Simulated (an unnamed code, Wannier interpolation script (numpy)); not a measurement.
# honeycomb Sb sheet capped with Br on both sides: intrinsic spin Hall effect

Aim: the intrinsic spin Hall conductivity of honeycomb Sb sheet capped with Br on both sides and its change with filling.

Method: PBE, plane waves, spinors with spin–orbit coupling; Wannier interpolation on the unnamed code's states.

## Step 1: Starting point

The cell holds 4 atoms: 2 Sb and 2 Br. Its edges and angles: a = 5.097 Å, b = 5.097 Å, c = 18.330 Å, α = 90.0°, β = 90.0°, γ = 120.0°. own sheet built from covalent radii, 13 A of vacuum; start for a relaxation. Vacuum lies along c.

 

## Step 2: Coarse relaxation

The built sheet is only a guess, so atoms and in-plane cell are relaxed first, cheaply: no spin–orbit coupling and a coarse mesh. The height of the cell is held.

input.yaml

```yaml
crystal:
  lattice:
    - [5.096572, 0.0, 0.0]
    - [-2.548286, 4.413761, 0.0]
    - [0.0, 0.0, 18.33]
  atoms:
    - { symbol: Sb, position: [0.33333333, 0.66666667, 0.50409165] }
    - { symbol: Sb, position: [0.66666667, 0.33333333, 0.49590835] }
    - { symbol: Br, position: [0.33333333, 0.66666667, 0.64539007] }
    - { symbol: Br, position: [0.66666667, 0.33333333, 0.35460993] }
kpoints:
  mp_grid: { grid: [4, 4, 1] }
scf:
  occupations: { method: fermi_dirac, width: 0.05 }
  max_iter: 100
  lower_state_search: "off"
hamiltonian:
  xc: pbe
  pseudopotentials: { kind: paw, paw: { folder: soft_1 } }
relax:
  adjacent_minimum: "off"
  f_tol: 0.05
  max_steps: 40
  cell: { fix: [c, alpha, beta] }
```

Started as:

```bash
$ dft run input.yaml --threads 4 --pin off --max-ram 10240MiB --backend cpu --events-out ev --progress --plain --runs-dir out
```

Numbers of over 12 decimals in the logs are rounded to 6 here.

What it wrote:

```text
Engine: dft, x86_64-unknown-linux-gnu
Pseudopotentials: kind: paw
Pseudopotential: Sb, paw, valence charge 15, recommended cutoff 420 eV (normal), soft_1/Sb.paw
Pseudopotential: Br, paw, valence charge 7, recommended cutoff 420 eV (normal), soft_1/Br.paw
Functional definition: PBE
  parameter kappa = 0.804
  parameter beta = 0.066725
  exchange = pbe_x(kappa = kappa, mu = beta*pi^2/3)
[...]
cell:  # Å, volume = 437.7608 Å³
    - [5.251361, 0.0, 0]
    - [-2.625680, 4.547812, 0]
    - [0, 0, 18.33]
  atoms:
    - { symbol: Sb, position: [0.333333, 0.666667, 0.497357] }
    - { symbol: Sb, position: [0.666667, 0.333333, 0.502643] }
    - { symbol: Br, position: [0.333333, 0.666667, 0.637673] }
    - { symbol: Br, position: [0.666667, 0.333333, 0.362327] }
[key lines of the parts left out:]
SCF converged after 7 iterations
Free energy (F): -18536.700993 eV
Fermi energy:    -1.590917 eV
P = ⅓ Tr σ = -0.0235 GPa (-0.235 kbar)
```

The job ended after 4 s (4 threads of Intel Xeon 6975P-C (Granite Rapids), shared host; peak memory 0.67 GiB; 11 s of CPU time).

Relaxation path:

```csv
step,energy less that of the first step (eV),largest force component (eV/Å),pressure (GPa),volume (Å³)
1,0.0000,0.4696,0.34,412.33
2,-0.1589,0.1722,0.22,426.82
3,-0.1740,0.0432,0.08,430.89
4,-0.1767,0.0501,0.01,435.13
5,-0.1773,0.0406,-0.02,437.76
6*,-0.1779,0.0410,-0.02,437.76
```

Relaxation steps marked * repeat the geometry before them on a plane-wave basis chosen anew for their cell, so energy and pressure can jump there.

The run keeps the 12 symmetry operations that it works with, so distortions that break them were not tested.

```csv
cell as run,before,after,change
a (Å),5.097,5.251,+3.0 %
b (Å),5.097,5.251,+3.0 %
```

The atoms that moved most (Å, along periodic axes as changes of fractional coordinates times the final cell, across vacuum about the mean position):

```csv
atom,dx,dy,dz,length
Br4,0.000,0.000,0.141,0.141
Br3,0.000,0.000,-0.141,0.141
Sb1,0.000,0.000,-0.123,0.123
Sb2,0.000,0.000,0.123,0.123
```

## Step 3: Relaxation

A finer mesh and a tighter force limit carry the relaxation on; a new start also renews the basis for the changed cell.

input.yaml, the sections that differ from step 2:

```yaml
crystal:
  lattice:
    - [5.2513609491, 0.0, 0.0]
    - [-2.6256804745, 4.5478119863, 0.0]
    - [0.0, 0.0, 18.33]
  atoms:
    - { symbol: Sb, position: [0.3333333333, 0.6666666667, 0.4973565303] }
    - { symbol: Sb, position: [0.6666666667, 0.3333333333, 0.5026434697] }
    - { symbol: Br, position: [0.3333333333, 0.6666666667, 0.6376732184] }
    - { symbol: Br, position: [0.6666666667, 0.3333333333, 0.3623267816] }
kpoints:
  mp_grid: { grid: [5, 5, 1] }
relax:
  adjacent_minimum: "off"
  f_tol: 0.01
  max_steps: 60
  cell: { fix: [c, alpha, beta] }
# scf, hamiltonian: as in step 2
```

What it wrote:

```text
[...]
Crystal: 4 atoms, lattice volume = 437.761 Å³
Basis set: ecut = 420 eV, 8539 PW (Γ), exchange–correlation on 72×72×250 points (8 copies of the dense FFT grid, shifted against one another)
Bands: 27, of which v1, the nominal top of the filled ones, is band 22 counted from 1 (21 counted from 0)
Symmetry: 12 space group operations
[...]
k-points: 5 of 25
[...]
--- Relaxed structure (4 steps of the walk, 2 accepted, 1 SCFs on fresh bases) ---
[...]
cell:  # Å, volume = 436.8771 Å³
    - [5.246058, -2.8838232197940024e-11, 0]
    - [-2.623029, 4.543220, 0]
    - [0, 0, 18.33]
  atoms:
    - { symbol: Sb, position: [0.333333, 0.666667, 0.497768] }
    - { symbol: Sb, position: [0.666667, 0.333333, 0.502232] }
    - { symbol: Br, position: [0.333333, 0.666667, 0.637792] }
    - { symbol: Br, position: [0.666667, 0.333333, 0.362208] }
[key lines of the parts left out:]
SCF converged after 4 iterations
Free energy (F): -18536.729689 eV
Fermi energy:    -1.525550 eV
P = ⅓ Tr σ = -0.0109 GPa (-0.109 kbar)
```

Elapsed: 3.2 s, on 4 threads; peak memory 0.74 GiB; 11 s of CPU time.

Step by step:

```csv
step,energy less that of the first step (eV),largest force component (eV/Å),pressure (GPa),volume (Å³)
1,0.0000,0.0627,-0.06,437.76
2,0.0063,0.0938,-0.01,436.12
3,0.0082,0.3016,0.20,436.66
4,-0.0006,0.0028,-0.01,436.88
5*,-0.0006,0.0028,-0.01,436.88
```

Relaxation steps marked * repeat the geometry before them on a plane-wave basis chosen anew for their cell, so energy and pressure can jump there. Relaxation steps 2, 3 were tried and not accepted.

The run keeps the 12 symmetry operations that it works with, so distortions that break them were not tested.

```csv
cell as run,before,after,change
a (Å),5.251,5.246,-0.1 %
b (Å),5.251,5.246,-0.1 %
```

Final coordinates:

```xyz
4
Lattice="5.2461 0.0000 0.0000 -2.6230 4.5432 0.0000 0.0000 0.0000 18.3300" Properties=species:S:1:pos:R:3
Sb    0.0000    3.0288    9.1241
Sb    2.6230    1.5144    9.2059
Br    0.0000    3.0288   11.6907
Br    2.6230    1.5144    6.6393
```

## Step 4: SCF on spinors

A spin Hall current needs spin–orbit coupling here, so the states are spinors from the start. The run fixes the density and the energy scale for the windows of the Wannier step. A path through the zone is solved too, as a test for the model.

input.yaml

```yaml
crystal:
  lattice:
    - [5.2460581362, 0.0, 0.0]
    - [-2.6230290681, 4.5432196157, 0.0]
    - [0.0, 0.0, 18.33]
  atoms:
    - { symbol: Sb, position: [0.3333333333, 0.6666666667, 0.4977680333] }
    - { symbol: Sb, position: [0.6666666667, 0.3333333333, 0.5022319667] }
    - { symbol: Br, position: [0.3333333333, 0.6666666667, 0.6377916941] }
    - { symbol: Br, position: [0.6666666667, 0.3333333333, 0.3622083059] }
kpoints:
  mp_grid: { grid: [5, 5, 1] }
  band_path:
    path:
      - [0.0, 0.0, 0.0]
      - [0.5, 0.0, 0.0]
      - [0.3333333333, 0.3333333333, 0.0]
      - [0.0, 0.0, 0.0]
    npoints: 15
scf:
  occupations: { method: fermi_dirac, width: 0.05 }
  n_extra_bands: 10
  max_iter: 120
  lower_state_search: "off"
hamiltonian:
  xc: pbe
  pseudopotentials: { kind: paw_fr, paw: { folder: soft_1 } }
magnetization:
  noncollinear: true
  spin_orbit: true
output:
  write_bands: true
  eigenvalues: true
checkpoint:
  write: ck
```

What it wrote:

```text
[...]
non-collinear run that drives no moment, with spin-orbit: no starting moment large enough to seed its density (crystal.atoms[].spin), no starting occupations that ask for one, no magnetisation constraint and no magnetic field, so the semilocal B_xc is pinned to zero
Crystal: 4 atoms, lattice volume = 436.877 Å³
Basis set: ecut = 420 eV, 8539 PW (Γ)
Bands: 54, of which v1, the nominal top of the filled ones, is band 44 counted from 1 (43 counted from 0)
Symmetry: 12 space group operations + 12 with time reversal
[...]
k-points: 5 of 25
Projection manifold: j_resolved (fully-relativistic pseudo-atomic orbitals)
[...]
SCF iter   1: F=—  HF=-18542.659023 eV  |F-HF|=—  |Δ(HF+E_count)|=         —  Δρ=1.27e-2  dr2=1.40e0  dr2_m=0.00e0 (ungated)  ethr=3.10e-3  |M|=0.00e0 ∫|m|=0.00e0 μB  |m|>n=0.0e0 m-floor=0.0e0 τ_xc=0.0e0  β_m=0.30  ⟨swp⟩=12.8  Hψ=805  notcnv=0
[...]
spin=Noncollinear: Resta preconditioning applied to the charge; magnetization (m_x, m_y, m_z) channels mix plain (no charge-response kernel on spin).
SCF iter   2: F=—  HF=-18542.365365 eV  |F-HF|=—  |Δ(HF+E_count)|=   2.94e-1  Δρ=8.24e-3  dr2=4.20e-1  dr2_m=0.00e0 (ungated)  ethr=3.10e-3  |M|=0.00e0 ∫|m|=0.00e0 μB  |m|>n=0.0e0 m-floor=0.0e0 τ_xc=0.0e0  β_m=0.48  ⟨swp⟩=2.0  Hψ=173  notcnv=0  defer=4
[...]
SCF iter   8: F=-18542.281591 eV  HF=-18542.281591 eV  |F-HF|=6.24e-9  |Δ(HF+E_count)|=   6.76e-7  Δρ=2.67e-6  dr2=4.47e-8  dr2_m=0.00e0 (ungated)  ethr=2.27e-10  |M|=0.00e0 ∫|m|=0.00e0 μB  |m|>n=0.0e0 m-floor=0.0e0 τ_xc=0.0e0  ⟨swp⟩=13.0  Hψ=540  notcnv=0
SCF 1 converged in 8 iterations: F = -18542.281591 eV  dr2 = 4.47e-8
[...]
NSCF: frozen V_eff on 46 k-points
SCF converged after 8 iterations
Magnetization: |M| = 0.0000 μB,  M = (+0.0000, +0.0000, +0.0000) μB
Absolute magnetization: 0.0000 μB (∫|m|)
  site 0: m = (+0.0000, +0.0000, +0.0000) μB, |m| = 0.0000 μB  (R = 1.06 Å)
  site 1: m = (+0.0000, +0.0000, +0.0000) μB, |m| = 0.0000 μB  (R = 1.06 Å)
  site 2: m = (+0.0000, +0.0000, +0.0000) μB, |m| = 0.0000 μB  (R = 1.06 Å)
  site 3: m = (+0.0000, +0.0000, +0.0000) μB, |m| = 0.0000 μB  (R = 1.06 Å)
Free energy (F): -18542.281591 eV
[...]
Internal energy: -18542.281590 eV  (E = F + TS)
E sigma→0 (E₀):  -18542.281590 eV
Entropy (-TS):   -0.000000 eV (-0.000 meV/atom)
Fermi energy:    -1.581304 eV
[...]
--- Band table (eV; the first three rows and the last of 5) ---
  k-point 0: bands = [... 40 lower, -3.4677, -3.4677, -3.0964, -3.0964, -0.9355, -0.9355, -0.5143, -0.5143, ... 6 higher]
  k-point 1: bands = [... 40 lower, -3.4388, -3.4388, -3.1422, -3.1422, -0.7571, -0.7571, -0.2849, -0.2849, ... 6 higher]
  k-point 2: bands = [... 40 lower, -3.4453, -3.4453, -3.0837, -3.0837, -0.2443, -0.2443, 0.0917, 0.0917, ... 6 higher]
  k-point 4: bands = [... 40 lower, -3.5898, -3.5898, -2.3016, -2.3016, -0.6403, -0.6403, 0.1631, 0.1631, ... 6 higher]
```

It took 19 s on 4 threads; peak memory 1.9 GiB.

Read from the output:

- Fermi energy: -1.581 eV
- gap, the smaller of mesh and path: 0.408 eV

The run, held to time reversal, converged; its Fermi energy lies at -1.58 eV on this program's zero.

## Step 5: Topological invariants

The run restarts from the converged density, follows the filled states over planes of the zone, and reads parities where the symmetry of the state allows it.

Edit input.yaml of step 4 so:

```diff
@@ -12,9 +12,2 @@
   mp_grid: { grid: [5, 5, 1] }
-  band_path:
-    path:
-      - [0.0, 0.0, 0.0]
-      - [0.5, 0.0, 0.0]
-      - [0.3333333333, 0.3333333333, 0.0]
-      - [0.0, 0.0, 0.0]
-    npoints: 15
 scf:
@@ -30,6 +23,5 @@
   spin_orbit: true
+checkpoint:
+  read: ck
 output:
-  write_bands: true
-  eigenvalues: true
-checkpoint:
-  write: ck
+  topological_invariants: true
```

What it wrote:

```text
[...]
Crystal: 4 atoms, lattice volume = 436.877 Å³
Basis set: ecut = 420 eV, 8539 PW (Γ)
Bands: 54, of which v1, the nominal top of the filled ones, is band 44 counted from 1 (43 counted from 0)
Symmetry: 12 space group operations + 12 with time reversal
[...]
k-points: 5 of 25
[...]
--- Topological invariants of the lowest 44 bands, as many as the electrons (of this functional, at the state reached) ---
  two sampled axes: the sheet's index is ν = 1
  bands 44 and 45 are separated throughout the plane, as estimated from the states at the SCF's k-points
  smallest direct gap kept (no minimum is searched for): 0.4110 eV, known to 6.7e-4 eV, at k = (0.3354, 0.3354, 0.0000) in reciprocal vectors
  plane       ν
  k3 = 0      1
[key lines of the parts left out:]
Converged-ψ floor refinement (derivative, response, wavefunction or occupation consumer): ⟨swp⟩=8.6  Hψ=1187  notcnv=0
SCF converged after 3 iterations
Magnetization: |M| = 0.0000 μB,  M = (+0.0000, +0.0000, +0.0000) μB
Free energy (F): -18542.281591 eV
Fermi energy:    -1.581382 eV
```

Wall time 14 s (4 threads); peak memory 1.6 GiB.

Planes of the zone:

```csv
normal,place,result
b3,centre,ν = 1
```

Odd-parity filled bands at the time-reversal-invariant points:

```csv
k,odd bands
"(0.0, 0.0, 0.0)",20
"(0.0, 0.5, 0.0)",22
"(0.5, 0.0, 0.0)",22
"(0.5, 0.5, 0.0)",22
```

The Z₂ index is 1: the filled bands are those of a quantum spin Hall system, with protected edge states across the direct gap.

[end of part 1 of 2]

[Logs and program files are shortened in this print: banners, set-up blocks, solver, clock and traceback lines can be left out without a mark of their own.]

[Logs are printed without paths, hosts, clocks, repeated set-up lines and the standing remarks that a program may print on its own settings, such as how far it seeks lower states.]

[Hosts, paths, dates, database ids (printed as entryN), source tags and the programs' standing remarks are cut or masked in the printed files.]

[Where a cell is said to come from a database of computed structures, the database is the Materials Project.]

[Lattice constants of own cells that a recipe calls measured were typed without a cited source.]
